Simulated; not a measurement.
**Core levels around Zn_Al-H in AlP (F-43m)**

The cell holds 65 atoms: 31 Al, 32 P, 1 Zn and 1 H. Cell: a = 11.014 Å, b = 11.014 Å, c = 11.014 Å, α = 90.0°, β = 90.0°, γ = 90.0°. It derives from AlP (space group F-43m). Nearest the centre at fractional (0.500, 0.500, 0.500): Zn57 at 0.63 Å, H65 at 1.33 Å, P53 at 2.45 Å, P46 at 2.46 Å, P31 at 2.46 Å, P8 at 2.75 Å, Al51 at 3.89 Å, Al50 at 3.89 Å.

- method: plane-wave PAW DFT, PBE; core-level binding energies by total-energy differences with a full core hole, atom by atom
- program: unnamed code
- settings: cutoff 420 eV, 1×1×1 k-mesh, smearing width 0.01 eV, host energy dense -647.222 eV/atom, host miss at planned k 0.0498631 eV/atom, planned k 1x1x1 Gamma-centred, labelled P_a: 12, Al_b: 0, Zn_c: 56, P_d: 52, P_e: 7, Al_f: 50, Al_g: 33, PAW set soft 2, cell from the host's, relaxed in a run of its own
- cost: 1 run, 3.2 min in all on 4 threads of Arm Neoverse V1, shared host (the runs of this entry)
- notes: One k-point samples the zone, so gaps and level spacings can miss the band edges. What this leaves open: sampling at the zone centre alone can move energies of charged and open-shell states by tenths of an eV or more in cells of this size; PBE makes the gap too small and tends to spread out bound carriers.
- shift of P 2p on P8, 2.7 Å from the centre: +0.69 eV
- shift of P 2p on P53, 2.5 Å from the centre: -0.18 eV
- shift of Al 2p on Al51, 3.9 Å from the centre: -0.06 eV
- shift of Al 2p on Al34, 4.0 Å from the centre: +0.04 eV

The largest shift is +0.69 eV, on P8: a higher binding energy, as for an atom that has lost valence charge or screens less. Total-energy differences hold the final-state screening. The far atom is only some ångströms off, so it stands for the bulk roughly; holes see their images.

[Hosts, paths, dates, database ids (printed as entryN), source tags and the programs' standing remarks are cut or masked in the printed files.]
